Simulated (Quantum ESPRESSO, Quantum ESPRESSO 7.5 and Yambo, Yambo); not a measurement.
## Quasiparticle gap of SnSeS (1T monolayer (Janus)) in Yambo

Aim: the G0W0 gap of SnSeS (1T monolayer (Janus)) on PBE, step by step.

Program: Quantum ESPRESSO 7.5 and Yambo 5.3.0. Level of theory: PBE and many-body steps on it, plane waves. Results are calculated unless marked as measured.

**1. The starting structure**

The cell holds 3 atoms: 1 Sn, 1 S and 1 Se. Cell: a = 3.789 Å, b = 3.789 Å, c = 15.000 Å, α = 90.0°, β = 90.0°, γ = 120.0°. Vacuum lies along c.

The structure was relaxed with PBE. The runs that relaxed it are not among those shown.

**2. Ground state**

This step: Quantum ESPRESSO 7.5; DFT, PBE, plane waves, norm-conserving pseudopotentials.

The ground-state density comes first.

pw.in

```
&control
  calculation = 'scf'
  prefix = 'x'
  outdir = 'o'
  pseudo_dir = 'pseudo'
/
&system
  ibrav = 0
  nat = 3
  ntyp = 3
  ecutwfc = 104.0
  nbnd = 31
  force_symmorphic = .true.
/
&electrons
  conv_thr = 1e-10
  electron_maxstep = 80
  mixing_beta = 0.5
/
ATOMIC_SPECIES
  Sn 118.71 Sn.upf
  S 32.06 S.upf
  Se 78.971 Se.upf
CELL_PARAMETERS angstrom
  3.7894614541 -0.0000000000 0.0000000000
  -1.8947307270 3.2817698859 0.0000000000
  0.0000000000 0.0000000000 15.0000000000
ATOMIC_POSITIONS crystal
  Sn 0.0000000000 0.0000000000 0.5034423707
  S 0.3333333333 0.6666666667 0.6008069445
  Se 0.6666666667 0.3333333333 0.3957506848
K_POINTS automatic
  9 9 1 0 0 0
```

The run is started by

```bash
$ OMP_NUM_THREADS=1 mpirun -n 4 pw.x -nk 4 -in pw.in > pw.out
```

Log:

```text
Program PWSCF v.7.5 starts

     This program is part of the open-source Quantum ESPRESSO suite
     for quantum simulation of materials; please cite
         "P. Giannozzi et al., J. Phys.:Condens. Matter 21 395502 (2009);
         "P. Giannozzi et al., J. Phys.:Condens. Matter 29 465901 (2017);
         "P. Giannozzi et al., J. Chem. Phys. 152 154105 (2020);
     in publications or presentations arising from this work. More details at
     Message from routine setup:
     using ibrav=0 with symmetry is DISCOURAGED, use correct ibrav instead

     G-vector sticks info

     bravais-lattice index     =            0
     lattice parameter (alat)  =       7.1610  a.u.
     unit-cell volume          =    1258.8485 (a.u.)^3
     number of atoms/cell      =            3
     number of atomic types    =            3
     number of electrons       =        52.00
     number of Kohn-Sham states=           31
     kinetic-energy cutoff     =     104.0000  Ry
     charge density cutoff     =     416.0000  Ry
     scf convergence threshold =      1.0E-10
     mixing beta               =       0.5000
     number of iterations used =            8  plain     mixing
     Exchange-correlation= PBE
                           (   1   4   3   4   0   0   0)

     celldm(1)=   7.161044  celldm(2)=   0.000000  celldm(3)=   0.000000
     celldm(4)=   0.000000  celldm(5)=   0.000000  celldm(6)=   0.000000

     crystal axes: (cart. coord. in units of alat)
               a(1) = (   1.000000  -0.000000   0.000000 )
               a(2) = (  -0.500000   0.866025   0.000000 )
               a(3) = (   0.000000   0.000000   3.958346 )

     reciprocal axes: (cart. coord. in units 2 pi/alat)
               b(1) = (  1.000000  0.577350 -0.000000 )
               b(2) = (  0.000000  1.154701 -0.000000 )
               b(3) = ( -0.000000 -0.000000  0.252631 )
     Pseudo is Norm-conserving + core correction, Zval = 22.0
     Generated using ONCVPSP code by D. R. Hamann
     Using radial grid of 1628 points,  6 beta functions with:
     Pseudo is Norm-conserving + core correction, Zval =  6.0
     Generated using ONCVPSP code by D. R. Hamann
     Using radial grid of 1146 points,  6 beta functions with:
     Pseudo is Norm-conserving + core correction, Zval = 24.0
     Generated using ONCVPSP code by D. R. Hamann
     Using radial grid of 1214 points,  6 beta functions with:
     Sn               22.00   118.71000     Sn( 1.00)
     S                 6.00    32.06000     S ( 1.00)
     Se               24.00    78.97100     Se( 1.00)

      6 Sym. Ops. (no inversion) found

   Cartesian axes

     site n.     atom                  positions (alat units)
         1        Sn     tau(   1) = (   0.0000000   0.0000000   1.9927991  )
         2        S      tau(   2) = (  -0.0000000   0.5773503   2.3782018  )
         3        Se     tau(   3) = (   0.5000000   0.2886751   1.5665182  )

     number of k points=    12
                       cart. coord. in units 2pi/alat
        k(    1) = (   0.0000000   0.0000000   0.0000000), wk =   0.0246914
        k(    2) = (   0.0000000   0.1283001   0.0000000), wk =   0.1481481
        k(    3) = (   0.0000000   0.2566001   0.0000000), wk =   0.1481481
        k(    4) = (   0.0000000   0.3849002   0.0000000), wk =   0.1481481
        k(    5) = (   0.0000000   0.5132002   0.0000000), wk =   0.1481481
        k(    6) = (   0.1111111   0.1924501   0.0000000), wk =   0.1481481
        k(    7) = (   0.1111111   0.3207501   0.0000000), wk =   0.2962963
        k(    8) = (   0.1111111   0.4490502   0.0000000), wk =   0.2962963
        k(    9) = (   0.1111111   0.5773503   0.0000000), wk =   0.1481481
        k(   10) = (   0.2222222   0.3849002   0.0000000), wk =   0.1481481
        k(   11) = (   0.2222222   0.5132002   0.0000000), wk =   0.2962963
        k(   12) = (   0.3333333   0.5773503   0.0000000), wk =   0.0493827

     Dense  grid:   180431 G-vectors     FFT dimensions: (  48,  48, 192)

     Initial potential from superposition of free atoms

     starting charge      51.9984, renormalised to      52.0000
     Starting wfcs are   30 randomized atomic wfcs +    1 random wfcs

     per-process dynamical memory:   141.1 Mb

     Self-consistent Calculation

     iteration #  1     ecut=   104.00 Ry     beta= 0.50

     Threshold (ethr) on eigenvalues was too large:
     Diagonalizing with lowered threshold

     total energy              =   -1141.78739814 Ry
     estimated scf accuracy    <       0.11245734 Ry

     iteration #  2     ecut=   104.00 Ry     beta= 0.50

     total energy              =   -1141.80346810 Ry
     estimated scf accuracy    <       0.04973929 Ry

     iteration #  3     ecut=   104.00 Ry     beta= 0.50

     total energy              =   -1141.81109890 Ry
     estimated scf accuracy    <       0.03244738 Ry

     iteration #  4     ecut=   104.00 Ry     beta= 0.50

     total energy              =   -1141.81627435 Ry
     estimated scf accuracy    <       0.00554023 Ry

     iteration #  5     ecut=   104.00 Ry     beta= 0.50

     total energy              =   -1141.81702076 Ry
     estimated scf accuracy    <       0.00023582 Ry

     iteration #  6     ecut=   104.00 Ry     beta= 0.50

     total energy              =   -1141.81703195 Ry
     estimated scf accuracy    <       0.00000753 Ry

     iteration #  7     ecut=   104.00 Ry     beta= 0.50

     total energy              =   -1141.81703369 Ry
     estimated scf accuracy    <       0.00000056 Ry

     iteration #  8     ecut=   104.00 Ry     beta= 0.50

     total energy              =   -1141.81703379 Ry
     estimated scf accuracy    <       0.00000003 Ry

     iteration #  9     ecut=   104.00 Ry     beta= 0.50

     total energy              =   -1141.81703380 Ry
     estimated scf accuracy    <       0.00000001 Ry

     iteration # 10     ecut=   104.00 Ry     beta= 0.50

     total energy              =   -1141.81703380 Ry
     estimated scf accuracy    <          3.5E-10 Ry

     iteration # 11     ecut=   104.00 Ry     beta= 0.50

     End of self-consistent calculation

          k = 0.0000 0.0000 0.0000 ( 22611 PWs)   bands (ev):

  -207.3500-146.8413-146.8413-146.8098-129.6005 -85.3782 -85.3782 -85.3729
   -47.0240 -47.0240 -46.9949 -46.9949 -46.9845 -21.5830 -21.5830 -21.5533
   -21.5369 -21.5369 -13.8862 -12.4251  -5.8099  -1.5105  -1.3414  -1.3414
    -0.4541  -0.4541   1.1896   2.8234   4.3414   4.3414   4.9583

          k = 0.0000 0.1283 0.0000 ( 22582 PWs)   bands (ev):

  -207.3500-146.8413-146.8413-146.8098-129.6005 -85.3782 -85.3782 -85.3729
   -47.0240 -47.0239 -46.9949 -46.9949 -46.9844 -21.5879 -21.5779 -21.5497
   -21.5403 -21.5367 -13.7657 -12.3428  -5.8534  -2.1114  -1.5933  -1.4589
    -1.1274  -0.4706   1.6735   3.4200   4.2021   4.6136   5.2357

          k = 0.0000 0.2566 0.0000 ( 22574 PWs)   bands (ev):

  -207.3500-146.8413-146.8413-146.8098-129.6005 -85.3783 -85.3782 -85.3729
   -47.0240 -47.0238 -46.9949 -46.9949 -46.9843 -21.6024 -21.5672 -21.5498
   -21.5375 -21.5340 -13.4197 -12.1322  -6.1084  -3.3264  -2.1239  -2.0923
    -1.3073  -0.5801   1.6478   3.7191   5.0427   5.1457   5.6804

          k = 0.0000 0.3849 0.0000 ( 22564 PWs)   bands (ev):

     [... further k-points ...]

     highest occupied, lowest unoccupied level (ev):    -0.4541    0.5664

!    total energy              =   -1141.81703380 Ry
     estimated scf accuracy    <          3.7E-11 Ry

     The total energy is the sum of the following terms:
     one-electron contribution =   -2861.65850183 Ry
     hartree contribution      =    1388.19138534 Ry
     xc contribution           =    -118.05807604 Ry
     ewald contribution        =     449.70815873 Ry

     convergence has been achieved in  11 iterations

     XML data file, charge density, pseudopotentials, collected wavefunctions

=------------------------------------------------------------------------------=
   JOB DONE.
=------------------------------------------------------------------------------=
```

Wall time 48 s (4 MPI ranks of Arm Neoverse V1, shared host); peak memory 0.91 GiB; 3.2 min of CPU time.

This step gave:

```
total energy               : -15535.2122 eV
gap                        : 1.020 eV
k of the valence top       : 0, 0, 0
k of the conduction bottom : 0, 0.4444, 0
least direct gap           : 1.404 eV
```

The gap is indirect, with the least direct gap 0.38 eV higher.

**3. Bands along the symmetry lines**

The cheap functional maps the bands first; the places of the edges decide which points the dearer methods must see.

pw.in

```
&control
  calculation = 'bands'
  prefix = 'x'
  outdir = 'o'
  pseudo_dir = 'pseudo'
/
&system
  ibrav = 0
  nat = 3
  ntyp = 3
  ecutwfc = 104.0
  nbnd = 32
  force_symmorphic = .true.
/
&electrons
  conv_thr = 1e-9
  electron_maxstep = 80
  diago_full_acc = .true.
  diago_thr_init = 5e-6
/
ATOMIC_SPECIES
  Sn 118.71 Sn.upf
  S 32.06 S.upf
  Se 78.971 Se.upf
CELL_PARAMETERS angstrom
  3.7894614541 -0.0000000000 0.0000000000
  -1.8947307270 3.2817698859 0.0000000000
  0.0000000000 0.0000000000 15.0000000000
ATOMIC_POSITIONS crystal
  Sn 0.0000000000 0.0000000000 0.5034423707
  S 0.3333333333 0.6666666667 0.6008069445
  Se 0.6666666667 0.3333333333 0.3957506848
K_POINTS crystal
  25
  0.00000000 0.00000000 0.00000000 1
  0.06250000 0.00000000 0.00000000 1
  0.12500000 0.00000000 0.00000000 1
  0.18750000 0.00000000 0.00000000 1
  0.25000000 0.00000000 0.00000000 1
  0.31250000 0.00000000 0.00000000 1
  0.37500000 0.00000000 0.00000000 1
  0.43750000 0.00000000 0.00000000 1
  0.50000000 0.00000000 0.00000000 1
  0.47916667 0.04166667 0.00000000 1
  0.45833333 0.08333333 0.00000000 1
  0.43750000 0.12500000 0.00000000 1
  0.41666666 0.16666666 0.00000000 1
  0.39583333 0.20833333 0.00000000 1
  0.37500000 0.25000000 0.00000000 1
  0.35416666 0.29166666 0.00000000 1
  0.33333333 0.33333333 0.00000000 1
  0.29166666 0.29166666 0.00000000 1
  0.25000000 0.25000000 0.00000000 1
  0.20833333 0.20833333 0.00000000 1
  0.16666666 0.16666666 0.00000000 1
  0.12500000 0.12500000 0.00000000 1
  0.08333333 0.08333333 0.00000000 1
  0.04166667 0.04166667 0.00000000 1
  0.00000000 0.00000000 0.00000000 1
```

Log:

```text
[banner, memory and clock lines left out]
Program PWSCF v.7.5 starts

     Atomic positions and unit cell read from directory:
     o/x.save/

     Message from routine setup:
     using ibrav=0 with symmetry is DISCOURAGED, use correct ibrav instead

     G-vector sticks info

     bravais-lattice index     =            0
     lattice parameter (alat)  =       7.1610  a.u.
     unit-cell volume          =    1258.8485 (a.u.)^3
     number of atoms/cell      =            3
     number of atomic types    =            3
     number of electrons       =        52.00
     number of Kohn-Sham states=           32
     kinetic-energy cutoff     =     104.0000  Ry
     charge density cutoff     =     416.0000  Ry
     Exchange-correlation= PBE
                           (   1   4   3   4   0   0   0)

     celldm(1)=   7.161044  celldm(2)=   0.000000  celldm(3)=   0.000000
     celldm(4)=   0.000000  celldm(5)=   0.000000  celldm(6)=   0.000000

     crystal axes: (cart. coord. in units of alat)
               a(1) = (   1.000000  -0.000000   0.000000 )
               a(2) = (  -0.500000   0.866025   0.000000 )
               a(3) = (   0.000000   0.000000   3.958346 )

     reciprocal axes: (cart. coord. in units 2 pi/alat)
               b(1) = (  1.000000  0.577350 -0.000000 )
               b(2) = (  0.000000  1.154701 -0.000000 )
               b(3) = ( -0.000000 -0.000000  0.252631 )
     Pseudo is Norm-conserving + core correction, Zval = 22.0
     Generated using ONCVPSP code by D. R. Hamann
     Using radial grid of 1628 points,  6 beta functions with:
     Pseudo is Norm-conserving + core correction, Zval =  6.0
     Generated using ONCVPSP code by D. R. Hamann
     Using radial grid of 1146 points,  6 beta functions with:
     Pseudo is Norm-conserving + core correction, Zval = 24.0
     Generated using ONCVPSP code by D. R. Hamann
     Using radial grid of 1214 points,  6 beta functions with:
     Sn               22.00   118.71000     Sn( 1.00)
     S                 6.00    32.06000     S ( 1.00)
     Se               24.00    78.97100     Se( 1.00)

      6 Sym. Ops. (no inversion) found

   Cartesian axes

     site n.     atom                  positions (alat units)
         1        Sn     tau(   1) = (   0.0000000   0.0000000   1.9927991  )
         2        S      tau(   2) = (  -0.0000000   0.5773503   2.3782018  )
         3        Se     tau(   3) = (   0.5000000   0.2886751   1.5665182  )

     number of k points=    25
                       cart. coord. in units 2pi/alat
        k(    1) = (   0.0000000   0.0000000   0.0000000), wk =   0.0800000
        k(    2) = (   0.0625000   0.0360844   0.0000000), wk =   0.0800000
        k(    3) = (   0.1250000   0.0721688   0.0000000), wk =   0.0800000
[...]
[... 13 further rows ...]
        k(   24) = (   0.0416667   0.0721688   0.0000000), wk =   0.0800000
        k(   25) = (   0.0000000   0.0000000   0.0000000), wk =   0.0800000

     Dense  grid:   180431 G-vectors     FFT dimensions: (  48,  48, 192)

     The potential is recalculated from file :
     o/x.save/charge-density

     Starting wfcs are   30 randomized atomic wfcs +    2 random wfcs

     Band Structure Calculation

     End of band structure calculation

          k = 0.0000 0.0000 0.0000 ( 22611 PWs)   bands (ev):

  -207.3500-146.8413-146.8413-146.8098-129.6006 -85.3782 -85.3782 -85.3730
   -47.0240 -47.0240 -46.9949 -46.9949 -46.9845 -21.5831 -21.5831 -21.5534
   -21.5370 -21.5370 -13.8862 -12.4251  -5.8099  -1.5106  -1.3414  -1.3414
    -0.4541  -0.4541   1.1896   2.8234   4.3414   4.3414   4.9583   5.5295

          k = 0.0625 0.0361 0.0000 ( 22615 PWs)   bands (ev):

  -207.3500-146.8413-146.8413-146.8098-129.6006 -85.3782 -85.3782 -85.3730
[...]
k = 0.1250 0.0722 0.0000 ( 22598 PWs)   bands (ev):

  -207.3500-146.8413-146.8413-146.8098-129.6006 -85.3783 -85.3782 -85.3730
[...]
k = 0.0417 0.0722 0.0000 ( 22593 PWs)   bands (ev):

  -207.3500-146.8413-146.8413-146.8098-129.6006 -85.3782 -85.3782 -85.3730
[...]
k = 0.0000 0.0000 0.0000 ( 22611 PWs)   bands (ev):

  -207.3500-146.8413-146.8413-146.8098-129.6006 -85.3782 -85.3782 -85.3730
[...]
-21.5370 -21.5370 -13.8862 -12.4251  -5.8099  -1.5106  -1.3414  -1.3414
    -0.4541  -0.4541   1.1896   2.8234   4.3414   4.3414   4.9583   5.5295

     XML data file, pseudopotentials, collected wavefunctions
```

Wall time 25 s (4 MPI ranks); peak memory 0.69 GiB.

Numbers from this step:

```
gap                        : 0.9617 eV
k of the valence top       : 0, 0, 0
k of the conduction bottom : 0.5, 0, 0
least direct gap           : 1.359 eV
```

The gap is 0.962 eV, −0.059 eV from the run before at this level.

The electronic bands at the labelled points (eV, zero at the top of the highest filled band):

```
  point  band 23  band 24  band 25  band 26  band 27  band 28  band 29  band 30
      Γ    -0.89    -0.89     0.00     0.00     1.64     3.28     4.80     4.80
halfway    -1.86    -1.76    -0.82    -0.16     1.95     4.25     5.63     5.71
      M    -2.37    -2.23    -0.72    -0.40     0.96     4.26     5.70     5.92
halfway    -3.14    -2.49    -0.89    -0.68     1.70     5.26     5.53     5.97
      K    -3.52    -3.23    -0.91    -0.77     2.01     5.47     5.59     6.71
halfway    -2.80    -1.50    -0.95    -0.49     2.25     4.91     5.19     5.80
      Γ    -0.89    -0.89     0.00     0.00     1.64     3.28     4.80     4.80
```

(Continued in part 2 of 3.)

[Paths, hosts, dates, memory and timing lines, banners, echoed tables and standing remarks are left out of the program output.]

[Logs are printed without paths, hosts, clocks, repeated set-up lines and the standing remarks that a program may print on its own settings, such as how far it seeks lower states.]

[Runs of the session that timed out or met a known fault of the program may be left out.]

[Hosts, paths, dates, database ids (printed as entryN), source tags and the programs' standing remarks are cut or masked in the printed files.]
